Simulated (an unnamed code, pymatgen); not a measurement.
## Indexing a powder pattern

The list is the powder pattern of one crystalline phase, taken with neutrons of λ = 1.5402 Å. It contains Lu, Zn and Si.

Simulated with pymatgen: kinematic powder neutron diffraction, constant wavelength, bound coherent scattering lengths of natural elements, Lorentz factor 1/(sin² θ cos θ), nuclear scattering alone; no thermal factor. Listed are lines of intensity 1 or more between 5° and 100°, the first 28.

| 2θ (°) | d (Å) | I |
| --- | --- | --- |
| 15.989 | 5.5373 | 1.4 |
| 32.095 | 2.7859 | 2.5 |
| 32.300 | 2.7686 | 9.1 |
| 33.223 | 2.6938 | 31.3 |
| 36.051 | 2.4887 | 100.0 |
| 46.025 | 1.9699 | 55.4 |
| 46.177 | 1.9638 | 20.3 |
| 47.015 | 1.9307 | 34.9 |
| 49.319 | 1.8458 | 3.1 |
| 57.343 | 1.6051 | 13.4 |
| 57.934 | 1.5901 | 23.9 |
| 60.065 | 1.5387 | 17.2 |
| 63.275 | 1.4681 | 5.3 |
| 67.127 | 1.3929 | 30.6 |
| 67.601 | 1.3843 | 11.5 |
| 67.904 | 1.3789 | 39.4 |
| 69.746 | 1.3469 | 7.4 |
| 76.358 | 1.2459 | 1.2 |
| 76.470 | 1.2443 | 9.0 |
| 76.983 | 1.2373 | 8.1 |
| 78.628 | 1.2155 | 58.6 |
| 81.718 | 1.1772 | 7.7 |
| 85.347 | 1.1361 | 17.0 |
| 85.676 | 1.1326 | 34.8 |
| 85.957 | 1.1296 | 15.0 |
| 87.677 | 1.1119 | 5.7 |
| 94.613 | 1.0478 | 13.4 |
| 96.448 | 1.0326 | 20.1 |

Q: What are the crystal system, the lattice parameters and the possible space groups?

A cell with tetragonal axes accounts for every line: 1/d² = (h² + k²)/a² + l²/c². Least squares over the listed lines gives 1/a² = 0.064424 and 1/c² = 0.008154 Å⁻².

| 2θ (°) | 1/d² obs | hkl | 1/d² calc |
| --- | --- | --- | --- |
| 15.989 | 0.03262 | 002 | 0.03261 |
| 32.095 | 0.12885 | 110 | 0.12885 |
| 32.300 | 0.13046 | 004 | 0.13046 |
| 33.223 | 0.13781 | 103 | 0.13781 |
| 36.051 | 0.16146 | 112 | 0.16146 |
| 46.025 | 0.25770 | 200 | 0.25770 |
| 46.177 | 0.25931 | 114 | 0.25931 |
| 47.015 | 0.26827 | 105 | 0.26826 |
| 49.319 | 0.29353 | 006 | 0.29353 |
| 57.343 | 0.38815 | 204 | 0.38815 |
| 57.934 | 0.39550 | 213 | 0.39550 |
| 60.065 | 0.42238 | 116 | 0.42238 |
| 63.275 | 0.46395 | 107 | 0.46395 |
| 67.127 | 0.51539 | 220 | 0.51539 |
| 67.601 | 0.52183 | 008 | 0.52183 |
| 67.904 | 0.52596 | 215 | 0.52596 |
| 69.746 | 0.55123 | 206 | 0.55123 |
| 76.358 | 0.64425 | 310 | 0.64424 |

(The table shows the first 18 lines; the rest index alike.) Cell: a = 3.9398 Å, c = 11.0745 Å; volume 171.9 Å³.

All indices obey h+k+l=2n, so the lattice is body-centred (I). The space group sets no further condition on zones or rows. Absences alone leave I4, I-4, I4/m, I422, I4mm, I-4m2, I-42m and I4/mmm; intensities must choose among them.

The lines alone don't give the cell's content. In the model, 2 formula units of LuZn2Si2 fill the cell, 17.2 Å³ a site, density 6.99 g/cm³.

Structure used (LuZn2Si2, I4/mmm (no. 139)):

| site | atom | x | y | z |
| --- | --- | --- | --- | --- |
| 2a | Lu | 0 | 0 | 0 |
| 4d | Zn | 1/2 | 0 | 1/4 |
| 4e | Si | 1/2 | 1/2 | 0.1060 |

A made-up structure: cell and coordinates come from a PBE relaxation of a made-up starting structure.

Wall times of the underlying runs (LuZn2Si2), all on 4 threads of Intel Xeon Platinum 8559C (Emerald Rapids), shared host:

| program | run | level | atoms | k-mesh | cutoff | wall time |
| --- | --- | --- | --- | --- | --- | --- |
| pymatgen | neutron powder pattern | – | – | – | – | 1.1 s |
| unnamed code | cell relaxation | PBE | 5 | 9×9×9 | 420 eV | 25 s |

[A formula made up here can match a known compound.]
